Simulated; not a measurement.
## LiTaS3 (model cell, started as cubic perovskite with Ta in the octahedra): following an unstable mode

Aim: this structure of LiTaS3 (model cell, started as cubic perovskite with Ta in the octahedra) is to be tested for unstable modes, and one is followed downhill.

Main program and level: unnamed code; DFT PBEsol, scalar-relativistic, plane waves, PAW; PAW set soft_1.

Most raw output is cut from this account.

The structure was built from a prototype and need not be the compound's stable phase.

### 1. The starting structure

The structure is cubic, space group Pm-3m (No. 221). The conventional cell has a = 4.770 Å, b = 4.770 Å, c = 4.770 Å, α = 90.00°, β = 90.00°, γ = 90.00°. Nearest to Li lie 12 S at 3.37 Å. Nearest to Ta lie 6 S at 2.39 Å. Nearest to S lie 2 Ta at 2.39 Å. Farther neighbours and most contacts between anions are not listed.

### 2. The dispersion

The cell comes from relaxations at this level that are not shown. Stability and thermal properties need the whole zone. Linear response on a 2×2×2 q mesh gives force constants as far as a supercell of that size would.

The input, input.yaml:

```yaml
crystal:
  lattice:
    - [4.7703316616, 0.0, 0.0]
    - [0.0, 4.7703316616, 0.0]
    - [0.0, 0.0, 4.7703316616]
  atoms:
    - { symbol: Li, position: [0.0, 0.0, 0.0] }
    - { symbol: Ta, position: [0.5, 0.5, 0.5] }
    - { symbol: S, position: [0.5, 0.5, 0.0] }
    - { symbol: S, position: [0.5, 0.0, 0.5] }
    - { symbol: S, position: [0.0, 0.5, 0.5] }
kpoints:
  mp_grid: { grid: [8, 8, 8] }
hamiltonian:
  xc: pbesol
  pseudopotentials: { kind: paw, paw: { folder: soft_1 }, xc_functional: pbe }
scf:
  occupations: { method: methfessel_paxton, width: 0.2 }
output:
  eigenvalues: true
phonons:
  method: dfpt
  qmesh: [2, 2, 2]
  temperatures: { t_max: 1000, t_step: 50 }
  qpath:
    path:
      - [[0.0, 0.0, 0.0], [0.0, 0.5, 0.0], [0.5, 0.5, 0.0], [0.0, 0.0, 0.0], [0.5, 0.5, 0.5], [0.0, 0.5, 0.0]]
      - [[0.5, 0.5, 0.5], [0.5, 0.5, 0.0]]
    npoints: 10
```

Started as:

```
> dft run input.yaml --threads 8 --pin off --max-ram 16384MiB --backend cpu --events-out ev --progress --plain --runs-dir out
```

It took 66 s on 8 threads of Arm Neoverse V2, shared host; peak memory 1.1 GiB; 8.2 min of CPU time.

This step gave:

```yaml
volume_per_atom: 21.71 Å³
gap_on_the_k_mesh: 0 eV
sum_rule_residual_before_enforcement: 2.98e-5 eV/Å²
lowest_frequency_on_the_path: -176.6 cm⁻¹
point_group: m-3m
highest_frequency_on_the_path_or_at_a_solved_wavevector: 516.2 cm⁻¹
highest_optical_mode_at_the_zone_centre_no_lo_to_term: 363.1 cm⁻¹
lowest_optical_zone_centre_mode: -176.6 cm⁻¹
lowest_mode_on_the_q_mesh_acoustic_modes_at_gamma_apart: -176.6 cm⁻¹
```

Frequencies (cm⁻¹) solved at each irreducible wavevector; negative means imaginary. Frequencies by wavevector, by row:

| q in reciprocal lattice units | star | mode 1 | mode 2 | mode 3 | mode 4 | mode 13 | mode 14 | mode 15 |
| --- | --- | --- | --- | --- | --- | --- | --- | --- |
| 0 0 0 | 1 | -176.6 | -176.6 | -176.6 | 0 | 363.1 | 363.1 | 363.1 |
| 0 0 -0.5 | 3 | -169.7 | -169.7 | -134.7 | -25.4 | 360.1 | 360.1 | 456.9 |
| 0 -0.5 -0.5 | 3 | -164.4 | -164.4 | -159.5 | -130.8 | 204.7 | 357.5 | 490.9 |
| -0.5 -0.5 -0.5 | 1 | -167.5 | -167.5 | -167.5 | -142.8 | 202.9 | 202.9 | 516.2 |

Interpolated from a 2×2×2 q mesh. Phonon branches along the path, in cm⁻¹:

| point | branch 1 | branch 2 | branch 3 | branch 4 | branch 12 | branch 13 | branch 14 | branch 15 |
| --- | --- | --- | --- | --- | --- | --- | --- | --- |
| Γ | -177 | -177 | -177 | 0 | 57 | 363 | 363 | 363 |
| halfway | -173 | -173 | -155 | -14 | 140 | 362 | 362 | 409 |
| X | -170 | -170 | -135 | -25 | 194 | 360 | 360 | 457 |
| halfway | -167 | -165 | -153 | -82 | 200 | 288 | 359 | 477 |
| M | -164 | -164 | -160 | -131 | 197 | 205 | 358 | 491 |
| halfway | -169 | -164 | -161 | -59 | 170 | 323 | 361 | 447 |
| Γ | -177 | -177 | -177 | 0 | 57 | 363 | 363 | 363 |
| halfway | -164 | -164 | -163 | -63 | 176 | 299 | 299 | 480 |
| R | -168 | -168 | -168 | -143 | 203 | 203 | 203 | 516 |
| halfway | -166 | -165 | -160 | -89 | 203 | 242 | 272 | 501 |
| X | -170 | -170 | -135 | -25 | 194 | 360 | 360 | 457 |
| jump to R | -168 | -168 | -168 | -143 | 203 | 203 | 203 | 516 |
| halfway | -166 | -166 | -164 | -130 | 197 | 204 | 222 | 512 |
| M | -164 | -164 | -160 | -131 | 197 | 205 | 358 | 491 |

Symmetry leaves 4 wavevectors to solve. The lowest mode among them, the acoustic zeros apart, lies at Γ and is imaginary, 176.6i cm⁻¹, so the energy falls along it.

### 3. The mode frozen in, largest atomic shift 0 Å

The mode followed lies at q = (0, 0, -0.5) with frequency 169.7i cm⁻¹ and is 2-fold degenerate, one of the unstable modes though not the softest. At small amplitude the distorted cell has space group no. 51 by a symmetry search on the positions. The undistorted cell that holds it gives the zero of energy on the same k mesh.

System of this step: LiTaS3 (model cell, started as cubic perovskite with Ta in the octahedra). The structure is cubic, space group Pm-3m (No. 221). Conventional cell: a = 4.770 Å, b = 4.770 Å, c = 4.770 Å, α = 90.00°, β = 90.00°, γ = 90.00°. Nearest to Li lie 12 S at 3.37 Å. Ta has 6 S at 2.39 Å nearest. S has 2 Ta at 2.39 Å nearest. Nearest to S lie 2 Ta at 2.39 Å. Farther neighbours and most contacts between anions are not listed.

The input, input.yaml:

```yaml
crystal:
  lattice:
    - [4.7703316616, 0.0, 0.0]
    - [0.0, 4.7703316616, 0.0]
    - [0.0, 0.0, 9.5406633232]
  atoms:
    - { symbol: Li, position: [0.0, 0.0, 0.0] }
    - { symbol: Li, position: [0.0, 0.0, 0.5] }
    - { symbol: Ta, position: [0.5, 0.5, 0.25] }
    - { symbol: Ta, position: [0.5, 0.5, 0.75] }
    - { symbol: S, position: [0.5, 0.5, 0.0] }
    - { symbol: S, position: [0.5, 0.5, 0.5] }
    - { symbol: S, position: [0.5, 0.0, 0.25] }
    - { symbol: S, position: [0.5, 0.0, 0.75] }
    - { symbol: S, position: [0.0, 0.5, 0.25] }
    - { symbol: S, position: [0.0, 0.5, 0.75] }
kpoints:
  mp_grid: { grid: [8, 8, 4] }
hamiltonian:
  xc: pbesol
  pseudopotentials: { kind: paw, paw: { folder: soft_1 }, xc_functional: pbe }
scf:
  occupations: { method: methfessel_paxton, width: 0.2 }
output:
  forces: true
  stress: true
  eigenvalues: true
```

It took 3 s on 8 threads; peak memory 0.91 GiB; 21 s of CPU time.

This step gave:

```yaml
pressure: -0.006730 GPa
energy_from_the_undistorted_cell: 0 meV/atom
```

The run ends at a pressure of -0.01 GPa.

### 4. The mode frozen in, largest atomic shift 0.6 Å

The atoms are moved along the unstable eigenvector, the largest shift by 0.6 Å, with the cell fixed.

input.yaml, the sections that differ from step 3:

```yaml
crystal:
  lattice:
    - [4.7703316616, 0.0, 0.0]
    - [0.0, 4.7703316616, 0.0]
    - [0.0, 0.0, 9.5406633232]
  atoms:
    - { symbol: Li, position: [0.1257774181, 0.0, 0.0] }
    - { symbol: Li, position: [-0.1257774181, 0.0, 0.5] }
    - { symbol: Ta, position: [0.5, 0.5, 0.25] }
    - { symbol: Ta, position: [0.5, 0.5, 0.75] }
    - { symbol: S, position: [0.4914962496, 0.5, 0.0] }
    - { symbol: S, position: [0.5085037504, 0.5, 0.5] }
    - { symbol: S, position: [0.5, 0.0, 0.25] }
    - { symbol: S, position: [0.5, 0.0, 0.75] }
    - { symbol: S, position: [0.0, 0.5, 0.25] }
    - { symbol: S, position: [0.0, 0.5, 0.75] }
# kpoints, hamiltonian, scf, output: as in step 3
```

Run time: 4.7 s. Hardware: 8 threads; peak memory 1 GiB.

Numbers from this step:

| Quantity | Value |
| --- | --- |
| pressure | 0.2172 GPa |
| energy from the undistorted cell | -23.41 meV/atom |

The energy, extrapolated to zero smearing, is -23.41 meV/atom against the undistorted cell.

The run ends at a pressure of 0.22 GPa, with forces up to 0.33 eV/Å.

### 5. Energy along the mode, all amplitudes (two of the runs are shown above)

An imaginary frequency means negative curvature, so the energy should fall and then rise again as anharmonic terms take over.

This step gave:

```
depth at the lowest point sampled  : 23.41 meV/atom
largest atomic shift at that point : 0.6 Å
```

The energy from the parent by largest atomic shift:

| largest atomic shift (Å) | energy from the parent (meV/atom) |
| --- | --- |
| 0.000 | 0 |
| 0.040 | -0.12 |
| 0.080 | -0.479 |
| 0.140 | -1.46 |
| 0.220 | -3.56 |
| 0.320 | -7.38 |
| 0.450 | -14.0 |
| 0.600 | -23.4 |

Displacement at unit largest shift by atom:

| atom | x (Å) | y (Å) | z (Å) | size |
| --- | --- | --- | --- | --- |
| Li1 | 1.00 | 0.00 | 0.00 | 1.00 |
| Li2 | -1.00 | 0.00 | 0.00 | 1.00 |
| Ta3 | 0.00 | 0.00 | 0.00 | 0.00 |
| Ta4 | 0.00 | 0.00 | 0.00 | 0.00 |
| S5 | -0.07 | 0.00 | 0.00 | 0.07 |
| S6 | 0.07 | 0.00 | 0.00 | 0.07 |
| S7 | 0.00 | 0.00 | 0.00 | 0.00 |
| S8 | 0.00 | 0.00 | 0.00 | 0.00 |
| S9 | 0.00 | 0.00 | 0.00 | 0.00 |
| S10 | 0.00 | 0.00 | 0.00 | 0.00 |

The lowest of the steps tried is the last one, at 0.6 Å, 23.4 meV/atom below the parent; the bottom of the well need not coincide with a step.

### 6. Relaxation from the frozen mode

Starting from the lowest point found, all atoms and the cell are let go, so that strain and other modes of the same symmetry can join in.

Changes to input.yaml since step 4:

```diff
@@ -27 +27,10 @@
   eigenvalues: true
+  write_density: true
+  write_potential: true
+  elf: true
+  volumetric_format: npy
+relax:
+  adjacent_minimum: "off"
+  f_tol: 0.002
+  max_steps: 120
+  cell: { stress_tol: 0.03 }
```

The job ended after 58 s (8 threads; peak memory 1.1 GiB).

Step by step:

| step | energy less that of the first step (eV) | largest force component (eV/Å) | pressure (GPa) | volume (Å³) |
| --- | --- | --- | --- | --- |
| 1 | 0.0000 | 0.3303 | 0.22 | 217.11 |
| 2 | -0.1348 | 0.3497 | -0.21 | 218.59 |
| 3 | -0.2677 | 0.3172 | -0.09 | 218.89 |
| 4 | -0.3811 | 0.2448 | 0.08 | 219.24 |
| 5 | -0.4606 | 0.1629 | -0.22 | 220.77 |
| 6 | -0.5090 | 0.0762 | 0.13 | 220.74 |
| 7 | -0.5264 | 0.0207 | -0.10 | 222.09 |
| 8 | -0.5280 | 0.0036 | 0.02 | 222.01 |
| 9 | -0.5281 | 0.0011 | 0.00 | 222.14 |
| 10 | -0.5281 | 0.0002 | 0.00 | 222.14 |
| 11* | -0.5287 | 0.0002 | 0.00 | 222.14 |

Relaxation steps marked * repeat the geometry before them on a plane-wave basis chosen anew for their cell, so energy and pressure can jump there.

The run keeps the 8 symmetry operations that it works with, so distortions that break them were not tested.

| cell as run | before | after | change |
| --- | --- | --- | --- |
| a (Å) | 4.770 | 4.747 | -0.5 % |
| b (Å) | 4.770 | 4.837 | +1.4 % |
| c (Å) | 9.541 | 9.676 | +1.4 % |
| volume (Å³/atom) | 21.71 | 22.21 | +2.3 % |

The atoms that moved most (Å, as changes of fractional coordinates times the final cell):

| atom | dx | dy | dz | length |
| --- | --- | --- | --- | --- |
| Li1 | 1.247 | 0.000 | 0.000 | 1.247 |
| Li2 | -1.247 | 0.000 | 0.000 | 1.247 |
| S5 | 0.040 | 0.000 | 0.000 | 0.040 |
| S6 | -0.040 | 0.000 | 0.000 | 0.040 |

This step gave:

- pressure: 0.002312 GPa
- volume per atom: 22.21 Å³

ELF in the ac plane at fractional y = 0.500, with atoms of Ta and S within 0.2 Å of it. It is the smooth field of the valence electrons, not physical close to the nuclei.

Ten even steps from '_' (0.01) to '@' (0.84), each cell a mean:
```
____::**@@@@==::**@@@@==____
..__..--##@@@@@@@@@@**::__..
##++--::--++******++::::==**
@@@@%%==..::====--..::**%%@@
**%%@@**::**%%%%%%==--%%@@##
__++@@**==%%++::##**--%%%%::
::**@@**--####++%%**--%%@@==
@@@@@@++::==**##**::::##@@@@
@@%%++--::----==--::::==**%%
==::..::**%%@@%%%%##==....--
____..++@@@@##**%%@@##--____
____::##@@%%::__++@@@@++..__
____::##@@@@==::**@@%%==..__
......--%%@@@@@@@@@@**::__..
##++--::==++******++--::==**
@@@@%%==::::====--::::**%%@@
**%%@@**::**%%%%%%==--%%@@##
__++@@**==%%++::##**--%%%%::
::**@@**--####++%%**--%%@@==
@@@@@@++::==**##**::::##@@@@
@@%%++--::--------::::==**%%
==::..::++%%@@@@@@##==....--
____..++@@@@##**@@@@%%--____
____::##@@%%::__++@@@@++..__
```
Columns run along a (4.7 Å), rows up along c (9.7 Å). Atoms in or near the plane, at fractional coordinates: Ta at (0.50, 0.25), Ta at (0.50, 0.75), S at (0.50, 0.00), S at (0.50, 0.50), S at (0.00, 0.25), S at (0.00, 0.75).

Valence density in the ac plane at fractional y = 0.500, with atoms of Ta and S within 0.2 Å of it. It is the smooth field of the valence electrons, not physical close to the nuclei.

Ten even steps from '0' (0.0 e/Å³) to '9' (4.5 e/Å³), each cell a mean:
```
00001221210000
00000122110000
00000011100000
11000112100001
22101378620112
02212699941121
12211599831122
11100145310011
00000011000000
00000111100000
00000122210000
00001210210000
00001221210000
00000122110000
00000011100000
11000122100001
22101378620112
02212698941121
12211599831122
11100145310011
00000011000000
00000111100000
00000122210000
00001210210000
```
Columns run along a (4.7 Å), rows up along c (9.7 Å). Atoms in or near the plane, at fractional coordinates: Ta at (0.50, 0.25), Ta at (0.50, 0.75), S at (0.50, 0.00), S at (0.50, 0.50), S at (0.00, 0.25), S at (0.00, 0.75).

Electrostatic potential energy in the ac plane at fractional y = 0.500, with atoms of Ta and S within 0.2 Å of it. With pseudopotentials it is smooth inside the atoms' cores, unlike the true potential.

Ten even steps from '0' (-52 eV) to '9' (11 eV), each cell a mean:
```
99998422269999
99999754689999
99999887899999
78998765678987
24787410258863
32576200037732
22686200147742
46887533468875
89999877789999
99999877789999
99998632479999
99997323258999
99998422269999
99999754689999
99999887889999
78998765678987
24787411258863
32576200037732
22686200047742
46887533468875
89999877789999
99999877789999
99998632479999
99997323259999
```
Columns run along a (4.7 Å; values clipped at the 3rd and 97th percentile), rows up along c (9.7 Å). Atoms in or near the plane, at fractional coordinates: Ta at (0.50, 0.25), Ta at (0.50, 0.75), S at (0.50, 0.00), S at (0.50, 0.50), S at (0.00, 0.25), S at (0.00, 0.75).

The distorted start has space group Pmma; the relaxation ends in Pmma.

### 7. The new phase in its own primitive cell

The relaxed structure is symmetrised, reduced to its primitive cell and relaxed tightly, as its phonons need.

The input, input.yaml:

```yaml
crystal:
  lattice:
    - [9.6755855029, 0.0, 0.0]
    - [0.0, 4.8367015903, 0.0]
    - [0.0, 0.0, 4.7468059156]
  atoms:
    - { symbol: Li, position: [0.75, 0.0, 0.3884491468] }
    - { symbol: Li, position: [0.25, 0.0, 0.6115508532] }
    - { symbol: Ta, position: [0.5, 0.5, 0.5] }
    - { symbol: Ta, position: [0.0, 0.5, 0.5] }
    - { symbol: S, position: [0.75, 0.5, 0.4999421714] }
    - { symbol: S, position: [0.25, 0.5, 0.5000578286] }
    - { symbol: S, position: [0.5, 0.0, 0.5] }
    - { symbol: S, position: [0.0, 0.0, 0.5] }
    - { symbol: S, position: [0.5, 0.5, 0.0] }
    - { symbol: S, position: [0.0, 0.5, 0.0] }
kpoints:
  mp_grid: { grid: [4, 8, 8] }
hamiltonian:
  xc: pbesol
  pseudopotentials: { kind: paw, paw: { folder: soft_1 }, xc_functional: pbe }
scf:
  occupations: { method: methfessel_paxton, width: 0.2 }
output:
  forces: true
  stress: true
  eigenvalues: true
relax:
  adjacent_minimum: "off"
  f_tol: 0.001
  max_steps: 60
  cell: { stress_tol: 0.01 }
```

Wall time 12 s (8 threads); peak memory 1.1 GiB; 92 s of CPU time.

Little changed from the start: no atom moved by 0.005 Å and no cell edge by 0.1 %.

This step gave:

```yaml
pressure: 0.002310 GPa
```

The largest force component left is 0.16 meV/Å and the pressure is 0.002 GPa, within the tolerances set. The cell now holds 22.21 Å³/atom.

### 8. Modes of the new phase, k-mesh 4×8×8

A relaxed structure may still be a saddle point, so its zone-centre modes are computed. No field response is asked, since the mesh shows no gap.

Changes to input.yaml since step 7:

```diff
@@ -24,9 +24,4 @@
 output:
-  forces: true
-  stress: true
   eigenvalues: true
-relax:
-  adjacent_minimum: "off"
-  f_tol: 0.001
-  max_steps: 60
-  cell: { stress_tol: 0.01 }
+phonons:
+  method: dfpt
```

The job ended after 3 min (8 threads; peak memory 3 GiB).

Numbers from this step:

```yaml
sum_rule_residual_before_enforcement: 4.94e-5 eV/Å²
point_group: mmm
highest_optical_mode_at_the_zone_centre_no_lo_to_term: 423.0 cm⁻¹
lowest_optical_zone_centre_mode: -13.32 cm⁻¹
```

Patterns of degenerate modes are one choice out of their space. The modes at Γ (shares of kinetic energy by element, %) (negative means imaginary):

| mode | frequency (cm⁻¹) | symmetry | Li % | Ta % | S % |
| --- | --- | --- | --- | --- | --- |
| 1 | -13.3 | B3u | 0 | 95 | 5 |
| 2 | 0.0 | acoustic | 2 | 64 | 34 |
| 3 | 0.0 | acoustic | 2 | 64 | 34 |
| 4 | 0.0 | acoustic | 2 | 64 | 34 |
| 5 | 23.7 | Au | 0 | 90 | 10 |
| 6 | 37.8 | B1u | 3 | 34 | 62 |
| 7 | 62.4 | B1u | 80 | 5 | 15 |
| 8 | 73.5 | B3u | 2 | 3 | 96 |
| 9 | 92.8 | Ag | 96 | 0 | 4 |
| 10 | 94.8 | B3u | 6 | 33 | 61 |
| 11 | 95.0 | B2u | 7 | 33 | 60 |
| 12 | 98.8 | B1u | 4 | 1 | 95 |
| 13 | 99.9 | Au | 0 | 8 | 92 |
| 14 | 112.7 | B2u | 14 | 0 | 86 |
| 15 | 113.6 | B3u | 14 | 1 | 85 |
| 16 | 132.2 | B1u | 5 | 37 | 58 |
| 17 | 139.9 | Ag | 4 | 0 | 96 |
| 18 | 148.4 | B3g | 23 | 0 | 77 |
| 19 | 161.0 | B1u | 3 | 48 | 49 |
| 20 | 234.5 | B1u | 3 | 9 | 88 |
| 21 | 291.9 | B2g | 98 | 0 | 2 |
| 22 | 316.4 | B3u | 64 | 1 | 35 |
| 23 | 318.8 | B2u | 63 | 1 | 36 |
| 24 | 323.9 | B3g | 77 | 0 | 23 |
| 25 | 332.0 | B3u | 1 | 2 | 97 |
| 26 | 335.4 | B1u | 0 | 2 | 98 |
| 27 | 335.9 | Au | 0 | 2 | 98 |
| 28 | 349.9 | B2u | 14 | 1 | 85 |
| 29 | 351.0 | B3u | 11 | 2 | 87 |
| 30 | 423.0 | B2g | 2 | 0 | 98 |

Displacements in mode 1 (-13.3 cm⁻¹), the largest set to 1:
```
Li1  0.10  0.00  0.00
Li2  0.10  0.00  0.00
Ta3  0.00  0.00 -1.00
Ta4  0.00  0.00  1.00
S5   0.00  0.00  0.00
S6   0.00  0.00  0.00
S7   0.00  0.00 -0.27
S8   0.00  0.00  0.27
S9   0.00  0.00 -0.47
S10  0.00  0.00  0.47
```

Displacements in mode 30 (423.0 cm⁻¹), the largest set to 1:
```
Li1  0.32  0.00  0.00
Li2 -0.32  0.00  0.00
Ta3  0.00  0.00  0.00
Ta4  0.00  0.00  0.00
S5  -1.00  0.00  0.00
S6   1.00  0.00  0.00
S7   0.00  0.00  0.00
S8   0.00  0.00  0.00
S9   0.00  0.00  0.00
S10  0.00  0.00  0.00
```

Before it was imposed, the acoustic sum rule was missed by 4.9e-5 eV/Å². Small misses are needed for a sound result but don't prove that mesh and cutoff are converged. The lowest optical mode is imaginary, 13.3i cm⁻¹, so the energy falls along it.

### 9. Outcome

```
unstable mode of the parent                                                      : q = (0, 0, -0.5), 170i cm⁻¹
depth at the lowest point sampled                                                : 23.4 meV/atom
largest atomic shift at that point                                               : 0.6 Å
space group reached (within 0.01 Å)                                              : Pmma
energy gained over the parent (first relaxation, on the mesh of the frozen mode) : 75.9 meV/atom
volume per atom, phase reached                                                   : 22.2 Å³
lowest optical zone-centre mode, phase reached                                   : -13.3 cm⁻¹
highest optical mode at the zone centre (no LO-TO term), phase reached           : 423 cm⁻¹
```

Along this mode the structure falls into Pmma, 75.9 meV/atom below the parent. At the parent's cell the well is 23.41 meV/atom deep on the steps tried, with its lowest point at a shift of 0.6 Å. That is the last step tried, so the steps alone don't bracket the bottom of the well. Relaxing atoms and cell changes the gain by +52.49 meV/atom against the lowest step (energies at zero smearing). Most of the total comes from this relaxation. The new phase still has an imaginary mode at the zone centre of its cell, so it is a saddle point on the way to a lower structure. Of the 6 patterns followed to their end from this parent, this one ends 1.53 meV/atom above the lowest, P4mm. Each path keeps the symmetry of its pattern, so a lower phase may lie along a pattern not tried. With no gap, or one that is small against the smearing, the frequencies hang on the k mesh and the smearing, most of all near Kohn anomalies. Spin-orbit coupling is left out, which can matter for the heavy elements here. The PAW files were made for PBE and serve the other functionals too. A phonon run warned that its eigensolver left some bands unconverged in a pass. The starting cell was built on a prototype and not taken from a measurement, so the phase need not exist.

[Logs are printed without paths, hosts, clocks, repeated set-up lines and the standing remarks that a program may print on its own settings, such as how far it seeks lower states.]

[Hosts, paths, dates, database ids (printed as entryN), source tags and the programs' standing remarks are cut or masked in the printed files.]
